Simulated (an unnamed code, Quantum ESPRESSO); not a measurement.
# NbN(001): the work function at a withheld member of a series

**Set-up.** Quantum ESPRESSO 7.5, PBE, GBRV ultrasoft. Symmetric 1×1 slabs with 16 Å of vacuum in the starting cell; the two outer layers of each face relax in a periodic cell and the inner ones are held; a run under open boundaries (ESM, bc1) then gives the work function. Cold smearing of 0.02 Ry, one mesh for all thicknesses. The slabs take the lattice constants of the bulk relaxed by the same program. The series steps the number of layers.

```tsv
number of layers	work function (eV)
3 layers	3.3101
4 layers	3.2228
6 layers	3.1901
7 layers	3.1583
8 layers	3.1628
9 layers	3.1762
```

**Question.** What is the work function at 5 layers?

**Fit.** The rows at 4 layers and 6 layers give a slope of (3.1901 − (3.2228))/(6 − (4)) = −0.01635, so a straight line gives 3.2065 eV. A parabola through these and the row at 3 layers gives 3.1828 eV.

**The withheld run.** 3.2091 eV. The line misses by −0.0026 and the parabola by −0.0263 eV. The line does better here.

Caveats: Unreconstructed faces. One mesh, so part of the swing with thickness is sampling.

Measured cost of this study's runs, whether or not they are used above (Quantum ESPRESSO's pw.x, PBE, NbN, k-mesh 12×12×1, cutoff 40 Ry), all on 4 MPI ranks of Arm Neoverse V1, shared host:

| run | atoms | wall time |
| --- | --- | --- |
| relaxation of atoms | 6 | 5.3 min |
| SCF | 6 | 3.8 min |
| relaxation of atoms | 8 | 15 min |
| SCF | 8 | 5.4 min |
| relaxation of atoms | 10 | 12 min |
| SCF | 10 | 6.6 min |
| relaxation of atoms | 12 | 25 min |
| SCF | 12 | 9.2 min |
| relaxation of atoms | 14 | 29 min |
| SCF | 14 | 12 min |
| relaxation of atoms | 16 | 47 min |
| SCF | 16 | 19 min |
| relaxation of atoms | 18 | 57 min |
| SCF | 18 | 23 min |

[Logs are printed without paths, hosts, clocks, repeated set-up lines and the standing remarks that a program may print on its own settings, such as how far it seeks lower states.]
